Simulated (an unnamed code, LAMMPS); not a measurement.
# Al in place of Ga at several sites of amorphous 29Ga2O3-71GeO2 (mol %) (86 atoms), part 2 of 3

Aim: make Al in place of Ga at several sites of amorphous 29Ga2O3-71GeO2 (mol %) (86 atoms), relax each, and compare their energies.

unnamed code; Kohn-Sham DFT, RPBE, PAW (set soft_2), plane waves.

The cell: 14 Ga, 17 Ge and 55 O. The quench rate of 100 K/ps is many orders above laboratory rates. The starting topology of bonds comes from the classical model. Sampling is at Γ alone, for a cell whose shortest periodic width is 10 Å.

So far. Step 2 (Single point at the start): The r.m.s. force at the start is 0.90 eV/Å. Step 3 (Relaxation): The relaxation converged after 17 steps, 7.49 eV below its start, with a largest force component of 0.038 eV/Å.

## 4. Single point at the relaxed geometry

One more single point at the end of the walk gives the fuller output and checks the residual forces.

Contents of input.yaml:

```yaml
crystal:
  lattice:
    - [10.35908, 0.0, 0.0]
    - [0.0, 10.35908, 0.0]
    - [0.0, 0.0, 10.35908]
  atoms:
    - { symbol: Ga, position: [0.51704, 0.9458, 0.15296] }
    - { symbol: Ga, position: [0.59649, 0.69363, 0.33993] }
    - { symbol: Ga, position: [0.29354, 0.19191, 0.38505] }
    - { symbol: Ga, position: [0.57946, 0.45152, 0.13391] }
    - { symbol: Ga, position: [0.50947, 0.91606, 0.48637] }
    - { symbol: Ga, position: [0.58842, 0.55304, 0.80814] }
    [... 74 atom lines left out ...]
    - { symbol: O, position: [0.90118, 0.81418, 0.33975] }
    - { symbol: O, position: [0.65291, 0.72999, 0.50932] }
    - { symbol: O, position: [0.72516, 0.65574, 0.76579] }
    - { symbol: O, position: [0.97519, 0.24057, 0.13705] }
    - { symbol: O, position: [0.72877, 0.61384, 0.2493] }
    - { symbol: O, position: [0.63239, 0.05274, 0.49805] }
kpoints:
  mp_grid: { grid: [1, 1, 1] }
hamiltonian:
  xc: rpbe
scf:
  occupations: { method: fixed }
output:
  forces: true
  stress: true
  populations: true
  dos:
    method: { smearing: { sigma: 0.15 } }
    de: 0.1
    projected: { site_lists: { Ga: [Ga], Ge: [Ge], O: [O] } }
  eigenvalues: true
  write_density: true
  write_potential: true
  volumetric_format: npy
  elf: true
```

Command:

```bash
> dft run input.yaml --threads 4 --pin off --max-ram 8192MiB --backend cpu --events-out ev --progress --plain --runs-dir out
```

Numbers of over 12 decimals in the logs are rounded to 6 here.

The log of the run:

```text
[...]
Crystal: 86 atoms, lattice volume = 1111.638 Å³
Basis set: ecut = 420 eV, 21823 PW (Γ), exchange–correlation on 144×144×144 points (8 copies of the dense FFT grid, shifted against one another)
Bands: 461, of which v1, the nominal top of the filled ones, is band 375 counted from 1 (374 counted from 0)
Symmetry: 1 space group operations
[...]
k-points: 1
[...]
SCF iter   1: F=—  HF=-157454.988202 eV  |F-HF|=—  |Δ(HF+E_count)|=         —  Δρ=5.67e-3  dr2=3.49e-1  ethr=1.77e-3  ⟨swp⟩=5.0  Hψ=1551  notcnv=0  defer=84
[...]
SCF iter  10: F=-157454.912863 eV  HF=-157454.912863 eV  |F-HF|=1.32e-8  |Δ(HF+E_count)|=   2.65e-7  Δρ=1.98e-6  dr2=4.41e-8  ethr=1.33e-11  ⟨swp⟩=15.0  Hψ=3608  notcnv=0
SCF 1 converged in 10 iterations: F = -157454.912863 eV  dr2 = 4.41e-8
[...]
SCF converged after 10 iterations
Free energy (F): -157454.912863 eV
[...]
Internal energy: -157454.912863 eV  (E = F + TS)
E sigma→0 (E₀):  -157454.912863 eV
Fermi energy:    5.628373 eV
[...]
--- Forces (eV/Å), atoms counted from 1 ---
  atom   1  Ga     0.01075564    -0.00745276     0.00947834
  atom   2  Ga     0.00913578     0.00784339     0.00946684
  atom   3  Ga     0.00255815     0.00538610    -0.01425213
  atom   4  Ga    -0.00192038     0.00888426     0.01709933
  atom   5  Ga    -0.00944915    -0.00999486     0.00098410
  atom   6  Ga    -0.00254902    -0.00584762     0.00424614
  atom   7  Ga    -0.00129315     0.00218667    -0.00724326
  atom   8  Ga    -0.00336985    -0.00519238     0.00031036
  atom   9  Ga     0.00527500    -0.00942060    -0.00174978
  atom  10  Ga     0.01688397     0.01334202     0.00295707
  atom  11  Ga     0.01899255     0.00466616     0.01610209
  atom  12  Ga    -0.00103116    -0.00270063    -0.01082653
  atom  13  Ga     0.02956276     0.00923777    -0.01681181
  atom  14  Ga    -0.00022251     0.00086497    -0.00089095
[...]
atom  85  O      0.00323073     0.00008444    -0.00391314
  atom  86  O      0.00882451     0.00607702     0.00026397
  max |Σ_I F_I| component: 5.66e-5 eV/Å
--- Stress (GPa, compression-positive) ---
        1.896517       0.436196       1.113584
        0.436196       1.484747       0.253817
        1.113584       0.253817      -1.051398
  P = ⅓ Tr σ = 0.7766 GPa (7.766 kbar)
--- Band table (eV) ---
[...]
--- Löwdin populations: 86 sites ---
  site symbol       q [e]
     0     Ga     11.9366
     1     Ga     11.9141
     2     Ga     11.9425
[...]
85      O      6.6725
  spilling = 0.004260 (of n_electrons = 750.000000)
```

Run time: 24 s. Hardware: 4 threads of Arm Neoverse V2, shared host; peak memory 1.7 GiB.

The run gave:

| Property | Result |
| --- | --- |
| free energy | -157454.9129 eV |
| free energy per atom | -1830.8711 eV/atom |
| SCF cycles | 10 |
| pressure | 0.7766 GPa |
| r.m.s. force component | 0.00914 eV/Å |
| longest force | 0.03996 eV/Å |
| Fermi energy | 5.628 eV |
| gap (highest filled to lowest empty level) | 1.563 eV |
| spilling of the projection | 0.00426 |

Löwdin charges by element and coordination (they lack the spilled electrons, 0.037 e an atom on average):

```csv
element,coordination,atoms,mean charge (e),spread,least,most
Ga,all,14,1.06,0.0234,1.02,1.10
Ga,4,7,1.08,0.0152,1.06,1.10
Ga,5,7,1.04,0.0171,1.02,1.07
Ge,all,17,1.56,0.0189,1.51,1.59
Ge,4,13,1.57,0.0108,1.55,1.59
Ge,5,3,1.54,0.0053,1.53,1.54
Ge,6,1,1.51,0,1.51,1.51
O,all,55,-0.694,0.0214,-0.748,-0.654
O,2,29,-0.707,0.0187,-0.748,-0.659
O,3,26,-0.679,0.0123,-0.713,-0.654
```

Density of states as counts of states in windows of 1 eV (from the Fermi level), total and the larger projections:

```csv
from (eV),to (eV),total,O p,Ga d
-14,-13,96.0,1.4,92.8
-13,-12,44.0,0.7,40.9
-12,-10,0.0,0.0,0.0
-10,-9,0.4,0.2,0.0
-9,-8,12.0,6.5,0.1
-8,-7,13.1,7.4,0.1
-7,-6,18.3,11.2,0.2
-6,-5,24.5,16.7,0.2
-5,-4,37.5,27.6,0.2
-4,-3,42.3,33.2,0.3
-3,-2,49.1,42.4,0.3
-2,-1,75.8,71.0,0.4
-1,0,55.9,53.9,0.2
0,1,1.1,1.1,0.0
1,2,2.0,0.3,0.0
2,3,0.0,0.0,0.0
3,4,9.7,2.9,0.0
4,5,15.7,4.6,0.0
```

With fixed occupations the program's Fermi level is the highest filled level; weight inside the gap is the broadening of levels at its edges.

Between -25 and -14 eV lie 280 more states.

The levels nearest the highest filled one (over half full), pooled over k-points and spins:

```csv
level less the highest filled one (eV),occupation
-0.474,2
-0.457,2
-0.388,2
-0.361,2
-0.305,2
0,2
1.56,0
3.34,0
3.66,0
3.74,0
3.86,0
3.94,0
```

Valence density in the bc plane at fractional x = 0.001, with atoms of Ga and Ge and O within 0.2 Å of it. It is the smooth field of the valence electrons, not physical close to the nuclei.

Ten steps, logarithmic in the rise over the least value, from '_' (0 e/Å³) to '@' (29 e/Å³), each cell a mean:
```
__________________________..::--::--##@@%%--..____________
..__________________________......--##@@##--....______....
::..______________________________..--==--::--::::..::====
++..________________________________....::==++++==::++@@@@
++..________......______________________::==****==--++@@@@
::..______..::::::..____________________..--++++--::::====
--::..____..::::....__________________......::....__..::--
==--::......::::..__________________..::::....______..::==
==--::..::++##++::..______________..::--::..__________::--
::......::##@@%%--::....__________..::----::____________..
________..++##++----====::..______..::::::..______________
__________..::::--++****==..__________....________________
____....______..::++**++--::..____________________________
..::--::..______..::----::......__________________________
::--++==::..________........::::::..__________......::--::
----====::..______________..--====--..______......--**%%**
--::::::..________________::==****==::..______....--##@@##
::....____________________..==**++==::..________..::==++==
..________..::::..__________..::::::..______________..::::
..______..--==++==..________________________________..::::
..______..--++**++::________________________________....::
________..--====--..__________..______________________....
__________..::::..________..::::............______________
__________________________::----::::--==--..______________
```
Columns run along b (10.4 Å), rows up along c (10.4 Å). Atoms in or near the plane, at fractional coordinates: Ga at (0.67, 0.95), Ge at (0.22, 0.59), Ge at (0.96, 0.82), Ge at (0.94, 0.32), O at (0.54, 0.29), O at (0.36, 0.50), O at (0.78, 0.81).

ELF in the bc plane at fractional x = 0.001, with atoms of Ga and Ge and O within 0.2 Å of it. It is the smooth field of the valence electrons, not physical close to the nuclei.

Values, 13 rows by 16 columns, each cell a mean:
```
0.09 0.04 0.02 0.02 0.01 0.01 0.21 0.66 0.66 0.25 0.06 0.08 0.15 0.07 0.08 0.12
0.18 0.08 0.03 0.17 0.18 0.04 0.02 0.09 0.10 0.12 0.13 0.33 0.66 0.56 0.23 0.13
0.21 0.11 0.17 0.69 0.73 0.40 0.04 0.00 0.03 0.07 0.10 0.59 0.59 0.69 0.25 0.06
0.65 0.34 0.13 0.49 0.58 0.32 0.04 0.00 0.02 0.09 0.17 0.28 0.53 0.36 0.19 0.53
0.83 0.50 0.18 0.13 0.19 0.15 0.12 0.03 0.03 0.24 0.48 0.44 0.19 0.03 0.27 0.80
0.39 0.15 0.18 0.07 0.25 0.65 0.73 0.30 0.03 0.21 0.63 0.69 0.31 0.02 0.08 0.39
0.08 0.17 0.13 0.16 0.55 0.65 0.68 0.43 0.11 0.06 0.21 0.26 0.06 0.01 0.02 0.02
0.53 0.79 0.64 0.10 0.31 0.67 0.51 0.22 0.29 0.27 0.06 0.03 0.13 0.13 0.14 0.18
0.52 0.78 0.70 0.16 0.02 0.06 0.08 0.43 0.69 0.71 0.34 0.11 0.37 0.37 0.13 0.07
0.22 0.24 0.17 0.22 0.30 0.09 0.07 0.65 0.77 0.75 0.45 0.19 0.21 0.24 0.19 0.19
0.38 0.07 0.35 0.72 0.81 0.55 0.04 0.17 0.37 0.31 0.16 0.11 0.07 0.05 0.35 0.63
0.35 0.11 0.45 0.74 0.78 0.54 0.05 0.26 0.34 0.13 0.04 0.10 0.22 0.07 0.24 0.59
0.04 0.06 0.17 0.37 0.37 0.10 0.22 0.77 0.80 0.40 0.13 0.13 0.13 0.06 0.02 0.04
```
Columns run along b (10.4 Å), rows up along c (10.4 Å). Atoms in or near the plane, at fractional coordinates: Ga at (0.67, 0.95), Ge at (0.22, 0.59), Ge at (0.96, 0.82), Ge at (0.94, 0.32), O at (0.54, 0.29), O at (0.36, 0.50), O at (0.78, 0.81).

Filled and empty levels are parted by 1.56 eV (at Γ alone); a semilocal functional tends to put such gaps too low. In a disordered cell it changes from sample to sample, and tail or defect levels can set it. Mean Löwdin charges: Ga +1.06, Ge +1.56, O -0.69 e (they miss 0.43 % of the electrons, so they add up to more than the cell's charge).

## 5. Al on a site of Ga, site Ga4

The site has 4 bonded neighbours (O4) at 1.93 Å on average, by cutoffs that count no bonds between two metal atoms or like ions. The change is made in the relaxed cell and the atoms are relaxed again, with spin allowed.

Contents of input.yaml:

```yaml
crystal:
  lattice:
    - [10.35908, 0.0, 0.0]
    - [0.0, 10.35908, 0.0]
    - [0.0, 0.0, 10.35908]
  atoms:
    - { symbol: Ga, position: [0.51704, 0.9458, 0.15296] }
    - { symbol: Ga, position: [0.59649, 0.69363, 0.33993] }
    - { symbol: Ga, position: [0.29354, 0.19191, 0.38505] }
    - { symbol: Al, position: [0.57946, 0.45152, 0.13391], spin: 0.6 }
    - { symbol: Ga, position: [0.50947, 0.91606, 0.48637] }
    - { symbol: Ga, position: [0.58842, 0.55304, 0.80814] }
    - { symbol: Ga, position: [0.11759, 0.14648, 0.08722] }
    [... atom lines 8 to 86 left out ...]
magnetization:
  spin_polarized: true
kpoints:
  mp_grid: { grid: [1, 1, 1] }
hamiltonian:
  xc: rpbe
scf:
  occupations: { method: fermi_dirac, width: 0.025 }
  lower_state_search: "off"
output:
  forces: true
  eigenvalues: true
relax:
  f_tol: 0.05
  max_steps: 90
```

The log of the run:

```text
[...]
Crystal: 86 atoms, lattice volume = 1111.638 Å³
Basis set: ecut = 420 eV, 21823 PW (Γ), exchange–correlation on 144×144×144 points (8 copies of the dense FFT grid, shifted against one another)
Bands: 458, of which v1, the nominal top of the filled ones, is band 370 counted from 1 (369 counted from 0)
Symmetry: 1 space group operations
[...]
k-points: 1
[...]
Starting moments: Σ|m| = 3 μB on 5 of 86 sites
[...]
SCF iter   1: F=—  HF=-154230.742807 eV  |F-HF|=—  |Δ(HF+E_count)|=         —  Δρ=5.23e-2 (↑5.00e-2 ↓5.23e-2)  dr2=7.55e1  dr2_m=1.03e0  M=0.000 μB ∫|m|=0.548 μB  β_m=0.30  ethr=3.10e-3  ⟨swp⟩=6.0  Hψ=3373  notcnv=0  defer=83
[...]
spin=Collinear: Resta preconditioning applied to the charge; magnetization (m = ρ↑ − ρ↓) channel mixes plain (no charge-response kernel on spin).
SCF iter   2: F=—  HF=-154215.939455 eV  |F-HF|=—  |Δ(HF+E_count)|=    1.48e1  Δρ=3.28e-2 (↑3.20e-2 ↓3.28e-2)  dr2=2.80e1  dr2_m=5.56e-1  M=0.000 μB ∫|m|=0.437 μB  β_m=0.30  ethr=3.10e-3  ⟨swp⟩=2.0  Hψ=1528  notcnv=0  defer=160
SCF iter   3: F=—  HF=-154209.251601 eV  |F-HF|=—  |Δ(HF+E_count)|=    6.69e0  Δρ=1.41e-2 (↑1.41e-2 ↓1.31e-2)  dr2=3.59e0  dr2_m=3.04e-1  M=0.000 μB ∫|m|=0.347 μB  β_m=0.30  ethr=3.10e-3  ⟨swp⟩=3.0  Hψ=2298  notcnv=0  defer=162
[...]
SCF iter   7: F=—  HF=-154209.147258 eV  |F-HF|=—  |Δ(HF+E_count)|=   3.40e-2  Δρ=1.74e-3 (↑1.72e-3 ↓1.74e-3)  dr2=3.73e-3  dr2_m=2.95e-2  M=0.000 μB ∫|m|=0.135 μB  β_m=0.30  ethr=2.76e-6  ⟨swp⟩=2.0  Hψ=1503  notcnv=0  defer=162
[...]
spin-set hold released at iteration 7 (site moments contracting): the magnetisation degrees of freedom join the quasi-Newton model from the next iteration; the mixer history was flushed
SCF iter   8: F=—  HF=-154209.155457 eV  |F-HF|=—  |Δ(HF+E_count)|=   8.20e-3  Δρ=1.31e-3 (↑1.30e-3 ↓1.31e-3)  dr2=2.08e-3  dr2_m=1.69e-2  M=0.000 μB ∫|m|=0.108 μB  β_m=0.65  ethr=5.04e-7  ⟨swp⟩=2.0  Hψ=1303  notcnv=0  defer=162
[...]
SCF iter  12: F=-154209.167709 eV  HF=-154209.167706 eV  |F-HF|=2.94e-6  |Δ(HF+E_count)|=   4.33e-6  Δρ=6.65e-6 (↑6.65e-6 ↓6.53e-6)  dr2=2.38e-6  dr2_m=4.52e-8  M=0.000 μB ∫|m|=0.001 μB  ethr=4.46e-9  ⟨swp⟩=3.5  Hψ=2851  notcnv=0
WARN: the starting moments were not kept: the SCF closed with an absolute magnetisation of 5.4e-4 μB, where they sum to 3 μB in size (5 sites). That is at most 0.1 of that sum. Measured as dr2_m measures the in/out step, that magnetisation stands 1.5e-8 eV from none, [...]
SCF 1 converged in 12 iterations: F = -154209.167709 eV  dr2 = 2.38e-6
[...]
relax step   1: F+E_penalty+E_count = -154209.16770906 eV  Δ(F+E_penalty+E_count) = +0.000e0 eV  max|allowed force component| = 1.068e0 eV/Å  Δτ_max = 0.0000 Å  (12 SCF iters, dr2 threshold 6.25e-5 eV, accepted)
[... from here on, the SCF cycles and remarks between the steps are left out ...]
relax step   2: F+E_penalty+E_count = -154209.30339855 eV  Δ(F+E_penalty+E_count) = -1.357e-1 eV  max|allowed force component| = 5.559e-1 eV/Å  Δτ_max = 0.0496 Å  (5 SCF iters, dr2 threshold 7.13e-5 eV, accepted)
relax step   3: F+E_penalty+E_count = -154209.36445812 eV  Δ(F+E_penalty+E_count) = -6.106e-2 eV  max|allowed force component| = 1.188e-1 eV/Å  Δτ_max = 0.0637 Å  (6 SCF iters, dr2 threshold 1.93e-5 eV, accepted)
relax step   4: F+E_penalty+E_count = -154209.36088827 eV  Δ(F+E_penalty+E_count) = +3.570e-3 eV  max|allowed force component| = 3.087e-1 eV/Å  Δτ_max = 0.1209 Å  (10 SCF iters, rejected (line search))
relax step   5: F+E_penalty+E_count = -154209.38278038 eV  Δ(F+E_penalty+E_count) = -1.832e-2 eV  max|allowed force component| = 9.946e-2 eV/Å  Δτ_max = 0.0589 Å  (9 SCF iters, accepted)
relax step   6: F+E_penalty+E_count = -154209.39388231 eV  Δ(F+E_penalty+E_count) = -1.110e-2 eV  max|allowed force component| = 1.135e-1 eV/Å  Δτ_max = 0.0770 Å  (9 SCF iters, accepted)
relax step   7: F+E_penalty+E_count = -154209.40148660 eV  Δ(F+E_penalty+E_count) = -7.604e-3 eV  max|allowed force component| = 1.098e-1 eV/Å  Δτ_max = 0.0689 Å  (6 SCF iters, dr2 threshold 9.03e-6 eV, accepted)
relax step   8: F+E_penalty+E_count = -154209.41188099 eV  Δ(F+E_penalty+E_count) = -1.039e-2 eV  max|allowed force component| = 1.643e-1 eV/Å  Δτ_max = 0.0827 Å  (6 SCF iters, dr2 threshold 1.13e-5 eV, accepted)
relax step   9: F+E_penalty+E_count = -154209.42065753 eV  Δ(F+E_penalty+E_count) = -8.777e-3 eV  max|allowed force component| = 8.012e-2 eV/Å  Δτ_max = 0.0797 Å  (6 SCF iters, dr2 threshold 2.53e-5 eV, accepted)
relax step  10: F+E_penalty+E_count = -154209.42715290 eV  Δ(F+E_penalty+E_count) = -6.495e-3 eV  max|allowed force component| = 7.618e-2 eV/Å  Δτ_max = 0.0299 Å  (9 SCF iters, accepted)
relax step  11: F+E_penalty+E_count = -154209.43179815 eV  Δ(F+E_penalty+E_count) = -4.645e-3 eV  max|allowed force component| = 7.223e-2 eV/Å  Δτ_max = 0.0618 Å  (9 SCF iters, accepted)
relax step  12: F+E_penalty+E_count = -154209.43334364 eV  Δ(F+E_penalty+E_count) = -1.545e-3 eV  max|allowed force component| = 5.190e-2 eV/Å  Δτ_max = 0.0134 Å  (6 SCF iters, dr2 threshold 4.69e-6 eV, accepted)
relax step  13: F+E_penalty+E_count = -154209.42822247 eV  Δ(F+E_penalty+E_count) = +5.121e-3 eV  max|allowed force component| = 2.394e-1 eV/Å  Δτ_max = 0.0599 Å  (9 SCF iters, rejected (line search))
relax step  14: F+E_penalty+E_count = -154209.43524484 eV  Δ(F+E_penalty+E_count) = -1.901e-3 eV  max|allowed force component| = 2.364e-2 eV/Å  Δτ_max = 0.0165 Å  (9 SCF iters, accepted)
SCF converged after 9 iterations
Magnetization: 0.0000 μB (370.0000 up, 370.0000 down)
Absolute magnetization: 0.0000 μB (∫|ρ↑−ρ↓|, with the PAW one-centre terms)
[...]
Per-site moments (μB) at R_I (Å): [(1.0081645190661135e-9, 0.778706), (-5.909684907138506e-10, 0.755541), (6.31749239875936e-10, 0.789477), (1.4802315787529624e-8, 0.749477), (-5.916637814446723e-10, 0.790065), [...]
Free energy (F): -154209.435245 eV
[...]
Internal energy: -154209.435245 eV  (E = F + TS)
E sigma→0 (E₀):  -154209.435245 eV
Fermi energy:    6.441327 eV
[...]
Σ components = -154209.435245   (vs F -154209.435245, Δ=0.00e0)
--- Forces (eV/Å), atoms counted from 1 ---
  atom   1  Ga     0.00302186    -0.00321235    -0.00640123
  atom   2  Ga    -0.00183155    -0.00798838    -0.01038738
  atom   3  Ga     0.00114972    -0.00135906    -0.00001973
  atom   4  Al     0.02363720    -0.00790703    -0.01068242
[...]
atom  86  O      0.00157976    -0.00147396    -0.00130566
  max |Σ_I F_I| component: 2.10e-5 eV/Å
--- Band table (eV) ---
[...]
--- Relaxed structure (14 steps of the walk, 12 accepted, 0 SCFs on fresh bases) ---
  F+E_penalty+E_count = -154209.43524484 eV   max|allowed force component| = 2.364e-2 eV/Å
  atoms:
    - { symbol: Ga, position: [0.518997, 0.946196, 0.151026] }
    - { symbol: Ga, position: [0.599380, 0.688598, 0.332229] }
    - { symbol: Ga, position: [0.295769, 0.188392, 0.385354] }
    - { symbol: Al, position: [0.556114, 0.439887, 0.107299] }
[...]
- { symbol: O, position: [0.633720, 0.053035, 0.497323] }
```

The job ended after 7.5 min (4 threads; peak memory 2.8 GiB).

The program notes that starting moments were not kept.

The relaxation converged after 14 steps, 0.268 eV below its start, with a largest force component of 0.024 eV/Å.

Local excerpt of 11 atoms (numbers count through the whole input) about the Al atom, after relaxation; x, y, z are measured from there.

```csv
atom,x,y,z,distance (Å),bonds
Al4,0.00,0.00,0.00,0.00,5
O36,1.62,-0.75,0.35,1.82,2
O66,-1.38,-0.90,0.83,1.85,3
O40,0.83,0.91,-1.38,1.85,3
O69,-0.63,1.32,1.36,2.00,3
O75,-0.44,-1.54,-1.34,2.09,3
O45,-2.26,0.92,-0.70,2.54,2
Ge29,2.44,-0.12,-1.06,2.66,4
Ge24,-2.38,0.69,1.19,2.75,5
Ge22,-1.59,-2.48,-0.22,2.95,6
O85,1.85,1.83,1.42,2.96,2
```

The column of bonds counts only the pairs O-Ge within 2.23 Å, O-Ga within 2.27 Å, O-Al within 2.33 Å; other neighbours, such as metal atoms beside each other in a compound, aren't counted, and periodic images can show an atom twice.

The largest move is 0.39 Å, by Al4.

## 6. Al on a site of Ga, site Ga7

The site has 5 bonded neighbours (O5) at 2.00 Å on average. 

Input and log are left out; they have the form of those shown for this kind of step.

Run time: 4.3 min. Hardware: 4 threads of Arm Neoverse V2, shared host; peak memory 2.8 GiB; 17 min of CPU time.

The relaxation converged after 8 steps, 0.224 eV below its start, with a largest force component of 0.037 eV/Å.

[end of part 2 of 3]

[Logs are printed without paths, hosts, clocks, repeated set-up lines and the standing remarks that a program may print on its own settings, such as how far it seeks lower states.]

[Hosts, paths, dates, database ids (printed as entryN), source tags and the programs' standing remarks are cut or masked in the printed files.]
